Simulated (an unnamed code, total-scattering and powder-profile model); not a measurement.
# A powder scan of NiSn5

Simulated profile: kinematic lines, pseudo-Voigt shape with a Gaussian part from the instrument and a Lorentzian part 0.9λ/(D cos θ) + 4ε tan θ from the sample; no absorption or asymmetry.

Set-up: Cu Kα1 X-rays, λ = 1.5406 Å; 5° to 60° in steps of 0.01°; instrument width H² = U tan²θ + V tan θ + W with U = 0.00327, V = -0.00603, W = 0.0104 deg²; strongest peak 30000 counts, Poisson noise, background 5 % of it at low angle. The phase is pure NiSn5. A made-up structure: cell and coordinates come from a PBEsol relaxation of a made-up starting structure. Peaks picked from the smoothed scan:

```tsv
2θ (°)	height	FWHM (°)
16.721	1.2	0.125
19.445	1.4	0.130
21.748	2.5	0.121
29.244	2.0	0.131
32.546	24.1	0.118
33.791	28.7	0.117
36.800	100.0	0.118
38.178	1.3	0.107
47.620	15.2	0.120
51.032	0.7	0.146
52.066	0.5	0.111
55.891	0.6	0.255
58.070	15.0	0.118
```

Picked widths are read at half the prominence, so those of peaks with close neighbours or at the end of the range are artefacts.

Q: What cell do the peaks give, and how far can it be trusted?

On hexagonal axes (1/d² = 4(h² + hk + k²)/(3a²) + l²/c²) the peaks free of neighbours at other d are 21.748° = 012, 29.244° = 104, 32.546° = 110, 33.791° = 006, 36.800° = 113, 47.620° = 116, 58.070° = 300. Least squares on the picked positions gives a = 5.4978 Å, c = 15.9026 Å, r.m.s. 0.0036° in 2θ. The other picked peaks are weak, overlap or lie at the end of the range, and are left out of the fit.

The simulation used a = 5.4979 Å, c = 15.9032 Å in R32, with crystallites of 200 nm; 17 lines above 0.2 % of the strongest lie in the range and 13 maxima were picked. The fitted edges miss the true ones by up to 0.0006 Å.

All indices obey -h+k+l=3n, so the lattice is rhombohedrally centred (R). The space group sets no further condition on zones or rows. Absences alone leave R3, R-3, R32, R3m and R-3m; intensities must choose among them.

Run time: 78 s on 4 threads of Arm Neoverse V1, shared host (unnamed code, cell relaxation, PBEsol, spin-polarised, NiSn5, 6 atoms, k-mesh 6×6×6, cutoff 420 eV).

[Logs are printed without paths, hosts, clocks, repeated set-up lines and the standing remarks that a program may print on its own settings, such as how far it seeks lower states.]

[A formula made up here can match a known compound.]
